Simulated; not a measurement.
**GaN (F-43m): Ge_Ga, q = +1**

How does the lattice of GaN (F-43m) respond to Ge_Ga at charge +1, and which states lie at the filling edge? The model is a cell of 54 host atoms with 1 Ga taken out and 1 Ge put in.

Method: plane-wave PAW DFT, r2SCAN and HSE06; relaxation and single points of a defect supercell at fixed charge in a uniform background.

## Step 1: The structure

The cell holds 54 atoms: 26 Ga, 27 N and 1 Ge. Its edges and angles: a = 9.542 Å, b = 9.542 Å, c = 9.542 Å, α = 60.0°, β = 60.0°, γ = 60.0°. It derives from GaN (space group F-43m). Nearest the centre at fractional (0.333, 0.667, 0.667): Ge35 at 0.00 Å, N36 at 1.95 Å, N34 at 1.95 Å, N30 at 1.95 Å, N18 at 1.95 Å, Ga13 at 3.18 Å, Ga5 at 3.18 Å, Ga23 at 3.18 Å. The cell carries charge +1.

As a file:

```xyz
54
Lattice="0.0000 6.7473 6.7473 6.7473 0.0000 6.7473 6.7473 6.7473 0.0000" Properties=species:S:1:pos:R:3 pbc="T T T"
Ga    0.0000    0.0000    0.0000
N     1.1245    1.1245    1.1245
Ga    2.2491    2.2491    0.0000
N     3.3736    3.3736    1.1245
Ga    4.4982    4.4982    0.0000
N     5.6227    5.6227    1.1245
Ga    2.2491    0.0000    2.2491
N     3.3736    1.1245    3.3736
Ga    4.4981    2.2491    2.2491
N     5.6228    3.3736    3.3736
Ga    6.7473    4.4982    2.2491
N     7.8719    5.6227    3.3736
Ga    4.4982    0.0000    4.4982
N     5.6227    1.1245    5.6227
Ga    6.7473    2.2491    4.4982
N     7.8719    3.3736    5.6227
Ga    8.9964    4.4982    4.4982
N    10.1209    5.6227    5.6227
Ga    0.0000    2.2491    2.2491
N     1.1245    3.3736    3.3736
Ga    2.2491    4.4981    2.2491
N     3.3736    5.6228    3.3736
Ga    4.4982    6.7473    2.2491
N     5.6227    7.8719    3.3736
Ga    2.2491    2.2491    4.4981
N     3.3736    3.3736    5.6228
Ga    4.4981    4.4981    4.4981
N     5.6228    5.6228    5.6228
Ga    6.7473    6.7473    4.4981
N     7.8719    7.8719    5.6228
Ga    4.4982    2.2491    6.7473
N     5.6227    3.3736    7.8719
Ga    6.7473    4.4981    6.7473
N     7.8719    5.6228    7.8719
Ge    8.9964    6.7473    6.7473
N    10.1209    7.8719    7.8719
Ga    0.0000    4.4982    4.4982
N     1.1245    5.6227    5.6227
Ga    2.2491    6.7473    4.4982
N     3.3736    7.8719    5.6227
Ga    4.4982    8.9964    4.4982
N     5.6227   10.1209    5.6227
Ga    2.2491    4.4982    6.7473
N     3.3736    5.6227    7.8719
Ga    4.4981    6.7473    6.7473
N     5.6228    7.8719    7.8719
Ga    6.7473    8.9964    6.7473
N     7.8719   10.1209    7.8719
Ga    4.4982    4.4982    8.9964
N     5.6227    5.6227   10.1209
Ga    6.7473    6.7473    8.9964
N     7.8719    7.8719   10.1209
Ga    8.9964    8.9964    8.9964
N    10.1209   10.1209   10.1209
```

The host's dielectric constants go in as inputs: 6.00 for the electrons alone, 10.56 with the ions, computed on the host (DFPT, PBEsol).

The cell's shortest repeat is 9.5 Å.

## Step 2: Geometry, r2SCAN

Random displacements of about 0.05 Å break the site symmetry at the start, so that the relaxation can reach a distorted minimum if there is one. Forces are taken on a 2×2×2 shifted mesh. The cell holds 1 electron fewer than the neutral one, with a uniform background that keeps it neutral on the whole.

qp1.relax/input.yaml

```yaml
crystal:
  lattice:
    - [0.0, 2.24909695, 2.24909695]
    - [2.24909695, 0.0, 2.24909695]
    - [2.24909695, 2.24909695, 0.0]
  atoms:
    - { symbol: Ga, position: [0.0, 0.0, 0.0] }
    - { symbol: "N", position: [0.25, 0.25, 0.25] }
  supercell: [3, 3, 3]
  defects: [{ substitution: { at: 34, symbol: Ge } }]
total_charge: 1
basis:
  ecutwfc: 500
  xc_grid: 2
hamiltonian:
  xc: r2scan
  pseudopotentials: { kind: paw, paw: { folder: soft_1 } }
kpoints:
  mp_grid: { grid: [2, 2, 2], shift: [0.5, 0.5, 0.5] }
scf:
  occupations: { method: fixed }
  max_iter: 80
output:
  forces: true
  charged_corrections:
    epsilon: 6.0
    static_epsilon: 10.56
    defect_position: [0.333333, 0.666667, 0.666667]
relax:
  f_tol: 0.02
  max_steps: 60
  random_displacement: { amplitude: 0.05, seed: 7186 }
checkpoint:
  write: "../qp1.relax.run"
  compress: false
  write_wavefunctions: true
  write_every: 100000
```

On the command line:

```
> dft run input.yaml --threads 32 --pin off --max-ram 84787MiB --backend cuda --events-out ev --progress --plain --runs-dir out --max-vram 78GiB
```

Numbers of over 12 decimals in the logs are rounded to 6 here.

Output:

```text
[... repeated set-up lines and file paths are left out, and long positions are rounded to six places ...]
Engine: dft, aarch64-unknown-linux-gnu
Pseudopotentials: kind: paw
Pseudopotential: Ga, paw, valence charge 13, recommended cutoff 500 eV (meta_gga), soft_1/Ga.paw
Pseudopotential: N, paw, valence charge 5, recommended cutoff 500 eV (meta_gga), soft_1/N.paw
Pseudopotential: Ge, paw, valence charge 14, recommended cutoff 500 eV (meta_gga), soft_1/Ge.paw
Functional definition: r2SCAN
  parameter k0 = 0.174
  parameter k1 = 0.065
  parameter a1 = 4.9479
  exchange = r2scan_x(k0 = k0, k1 = k1, a1 = a1)
  correlation = r2scan_c
[...]
Crystal: 54 atoms, lattice volume = 614.353 Å³
Basis set: ecut = 500 eV, 15593 PW (Γ), exchange–correlation on 144×144×144 points (8 copies of the dense FFT grid, shifted against one another)
Bands: 297, of which v1, the nominal top of the filled ones, is band 243 counted from 1 (242 counted from 0)
Symmetry: 1 space group operations
k-points: 4 of 8 (time reversal used)
Non-local potential: Ga, projectors of the file, l = 0: 2, l = 1: 2, l = 2: 3, l = 3: 1
Non-local potential: N, projectors of the file, l = 0: 2, l = 1: 2, l = 2: 1
Non-local potential: Ge, projectors of the file, l = 0: 2, l = 1: 2, l = 2: 3, l = 3: 1
PAW form: soft (Blöchl's): semilocal exchange-correlation on the pseudo side does not see the compensation charge
PAW frozen core: Ga, regenerated for the run's functional (the file was generated under x = pbe(κ = 0.804, μ = 0.219515), c = pbe(β = 0.066725))
PAW frozen core: N, regenerated for the run's functional (the file was generated under x = pbe(κ = 0.804, μ = 0.219515), c = pbe(β = 0.066725))
PAW frozen core: Ge, regenerated for the run's functional (the file was generated under x = pbe(κ = 0.804, μ = 0.219515), c = pbe(β = 0.066725))
PAW one-centre angular grid: Ga, 590 points (default); XC on 160 Gauss nodes
PAW one-centre angular grid: N, 302 points (default); XC on 160 Gauss nodes
PAW one-centre angular grid: Ge, 590 points (default); XC on 160 Gauss nodes
Initial density: superposition of atomic densities (chi_scale 0.1, normalization cell, long waves kept (reshape's long-wave potential 0.09 eV rms))
Initial wavefunctions: pseudopotential atomic-orbital guess
[...]
Functional: x = r2scan, c = r2scan; τ floored in thin density (d = 2e-4 eV/Å³)
SCF iter   1: F=—  HF=-113299.258381 eV  |Δ(HF+E_count)|=         —  Δρ=1.22e-1  dr2=7.32e1  dr2_τ=7.66e0  Hψ=4053
preconditioner: auto → Resta (q_TF=auto, 2.624 Å⁻¹)  ε∞=4.3  [insulator: Δε(μ)=3.313 eV  Ē_g=18.181 eV  n_scr=168 (ndim 8)  ℏωp=33.0 eV  f_vac=0.000  ε∞_Penn≈4.3]
SCF iter   2: F=—  HF=-113282.799637 eV  |Δ(HF+E_count)|=    1.65e1  Δρ=5.33e-2  dr2=1.02e1  dr2_τ=1.03e0  Hψ=2274
[...]
SCF iter   9: F=-113283.260157 eV  HF=-113283.260159 eV  |Δ(HF+E_count)|=   6.13e-6  Δρ=2.16e-5  dr2=2.86e-6  dr2_τ=2.76e-7  Hψ=3389
SCF 1 converged in 9 iterations: F = -113283.260157 eV  dr2 = 2.86e-6
  greatest PAW one-centre occupation: 0.998 electrons in one spin orbital (limit 2), on the Ge atom at site 34 (counted from 0), in its partial waves of l = 2
relax step   1: F+E_penalty+E_count = -113283.26015731 eV  Δ(F+E_penalty+E_count) = +0.000e0 eV  max|allowed force component| = 2.199e0 eV/Å  Δτ_max = 0.0000 Å  (9 SCF iters, dr2 threshold 1.00e-5 eV, accepted)
[... the SCF cycles and remarks between the steps are left out from here to the last step ...]
relax step   2: F+E_penalty+E_count = -113284.64469798 eV  Δ(F+E_penalty+E_count) = -1.385e0 eV  max|allowed force component| = 1.306e0 eV/Å  Δτ_max = 0.0581 Å  (6 SCF iters, dr2 threshold 1.00e-4 eV, accepted)
relax step   3: F+E_penalty+E_count = -113285.08047560 eV  Δ(F+E_penalty+E_count) = -4.358e-1 eV  max|allowed force component| = 6.579e-2 eV/Å  Δτ_max = 0.0576 Å  (6 SCF iters, dr2 threshold 1.00e-4 eV, accepted)
[...]
SCF iter   1: F=—  HF=-113285.079062 eV  |Δ(HF+E_count)|=         —  Δρ=3.92e-4  dr2=5.25e-4  dr2_τ=1.55e-3  Hψ=2700
[...]
SCF iter   6: F=-113285.081273 eV  HF=-113285.081273 eV  |Δ(HF+E_count)|=   1.02e-8  Δρ=1.57e-6  dr2=1.61e-8  dr2_τ=1.38e-9  Hψ=3776
SCF 4 converged in 6 iterations: F = -113285.081273 eV  dr2 = 1.61e-8
relax step   4: F+E_penalty+E_count = -113285.08127334 eV  Δ(F+E_penalty+E_count) = -7.977e-4 eV  max|allowed force component| = 3.160e-3 eV/Å  Δτ_max = 0.0047 Å  (6 SCF iters, accepted)
[...]
NSCF: frozen V_eff on 4 k-points
the band table was solved once a step of the walk had ended and its energy, with any forces and stress, was formed, with the checks that follow a solve (5296 applications of the Hamiltonian). They found nothing against the state; [...]
[...]
iter 1 solved again at ethr=3.51e-12 eV; its pass at ethr=3.10e-3 eV (dr2=1.70e-8 eV) is discarded
SCF iter   1: F=—  HF=-113285.081273 eV  |Δ(HF+E_count)|=         —  Δρ=1.57e-6  dr2=1.61e-8  dr2_τ=1.38e-9  Hψ=4271
[...]
SCF iter   2: F=-113285.081273 eV  HF=-113285.081273 eV  |Δ(HF+E_count)|=   4.44e-9  Δρ=9.03e-7  dr2=5.57e-9  dr2_τ=1.87e-10  Hψ=3104
SCF 5 converged in 2 iterations: F = -113285.081273 eV  dr2 = 5.57e-9
[...]
NSCF: frozen V_eff on 4 k-points
the band table was solved once a step of the walk had ended and its energy, with any forces and stress, was formed, with the checks that follow a solve (3880 applications of the Hamiltonian). They found nothing against the state; [...]
SCF converged after 2 iterations
Free energy (F): -113285.081273 eV
Harris-Foulkes:  -113285.081273 eV  (|F-HF|=3.16e-9)
Internal energy: -113285.081273 eV  (E = F + TS)
E sigma→0 (E₀):  -113285.081273 eV
Fermi energy:    9.395118 eV
--- Per-component energies (eV) ---
  E_band       = -503.643171
  E_kinetic    = 6458.285278
  E_local      = -38814.553523  (includes V_loc(G=0)·N_el)
  E_nonlocal   = -1121.772807
  E_hartree    = 24317.080844
  E_xc         = -3125.417527
  E_vxc        = -3775.819494  (∫ρ·V_xc dr)
  E_paw        = -57838.676228  (= ΣΔE_a)
  E_vpaw       = -12089.855047  (= ΣTr[D̂ρ^β])
  E_aug_tail   = 0.000448  (compensation charges beyond the density's cutoff)
  E_vtau       = 205.910003  (kinetic-family band-sum trace: ∫τ·v_τ [+ j·A + Jᵃ·Aᵃ] dr)
  E_ewald      = -43141.164049
  E_core_change = -18.863709  (= ΣΔE_core)
  E_smearing   = -0.000000  (= −TS)
  E_closure    = 0.000000  (closes the sum)
  E_deformation_potential = 18.115927  (in the stress; not in F)
  Σ components = -113285.081273   (vs F -113285.081273, Δ=0.00e0)
--- Forces (eV/Å), atoms counted from 1 ---
  atom   1  Ga    -0.00041889     0.00012146     0.00003260
  atom   2  N      0.00037055    -0.00062323    -0.00077334
  [... 2 atoms left out ...]
  atom   5  Ga     0.00075550    -0.00122758     0.00093392
  [... 1 atom left out ...]
  [... 48 more lines of this table ...]
  max |Σ_I F_I| component: 5.00e-3 eV/Å
--- Charged-cell corrections in eV (Makov–Payne, q = +1.000 e, ε = 10.560) ---
  F (periodic)     = -113285.081273  (uncorrected; the corrections below are reported, never added to it)
  E_corr1          = +0.231646  (monopole, q²α_M/2εL)
  F Makov-Payne    = -113284.849627  (F + E_corr1; no measured alignment; for a localised charge, not one spread in a band: unchecked)
  no potential alignment in this run, which stands beside a crystal: run the host's input off dft write-host-input, and read the two finished runs by dft place-levels (neither reads a slab, a wire or a sheet, whose cell leaves a vacuum)
--- Band table (eV) ---
  k-point 0: bands = ["-15.4417", "-15.4415", "-15.4415", "-15.3226", "-15.3226", "-7.4886", "-6.9174", "-6.6410", "-6.5016", "-6.5016", [... rest cut ...]
  k-point 1: bands = ["-15.4417", "-15.4415", "-15.4415", "-15.3226", "-15.3226", "-7.4134", "-6.9082", "-6.7518", "-6.6195", "-6.5803", [... rest cut ...]
--- Relaxed structure (4 steps of the walk, 4 accepted, 0 SCFs on fresh bases) ---
  F+E_penalty+E_count = -113285.08127334 eV   max|allowed force component| = 3.160e-3 eV/Å
  atoms:
    - { symbol: Ga, position: [-0.000986, 0.001142, 0.000621] }
    - { symbol: N, position: [0.082822, 0.083993, 0.083478] }
    [... 2 atoms left out ...]
    - { symbol: Ga, position: [-0.000644, 0.003391, 0.665507] }
    [... 1 atom left out ...]
  [... 48 more lines of this table ...]
```

Run time: 6.1 s. Hardware: 1 × NVIDIA GB200 with 32 threads of Arm Neoverse V2, shared host; peak memory 2.3 GiB.

Relaxation path:

```
step  energy less that of the first step (eV)  largest force component (eV/Å)
   1                                   0.0000                          2.1994
   2                                  -1.3845                          1.3058
   3                                  -1.8203                          0.0658
   4                                  -1.8211                          0.0032
```

The atoms that moved most (Å, from the sites as typed, ahead of the random displacement, the mean shift of all atoms taken out):

```
atom      dx      dy      dz  length
 N18  -0.035   0.035   0.035   0.061
 N34   0.035   0.035  -0.035   0.061
 N36  -0.035  -0.035  -0.035   0.061
 N30   0.035  -0.035   0.035   0.061
Ga17  -0.018  -0.010  -0.010   0.023
Ga33  -0.010  -0.010  -0.018   0.022
Ga29  -0.010  -0.018  -0.010   0.022
Ga13   0.010   0.018  -0.010   0.022
```

The largest force component ends at 0.0032 eV/Å, within the tolerance of 0.02 eV/Å. The energy fell by 1.82 eV, counted from the randomly displaced start.

Neighbours of Ge35 at the end:

```csv
atom,distance (Å)
N30,1.887
N34,1.887
N18,1.887
N36,1.887
Ga47,3.195
Ga25,3.195
Ga51,3.195
Ga5,3.195
Ga31,3.195
Ga29,3.195
Ga21,3.195
Ga13,3.195
Ga33,3.195
Ga53,3.195
Ga23,3.195
Ga17,3.195
```

(Continued in part 2 of 2.)

[Logs are printed without paths, hosts, clocks, repeated set-up lines and the standing remarks that a program may print on its own settings, such as how far it seeks lower states.]

[Hosts, paths, dates, database ids (printed as entryN), source tags and the programs' standing remarks are cut or masked in the printed files.]

[A defect's name tells the site on which it was built; relaxed atoms can leave that site.]

[For some hosts the program warned that the k-mesh of the response run may be too coarse for force constants and the static dielectric constant; such warnings are not shown here.]
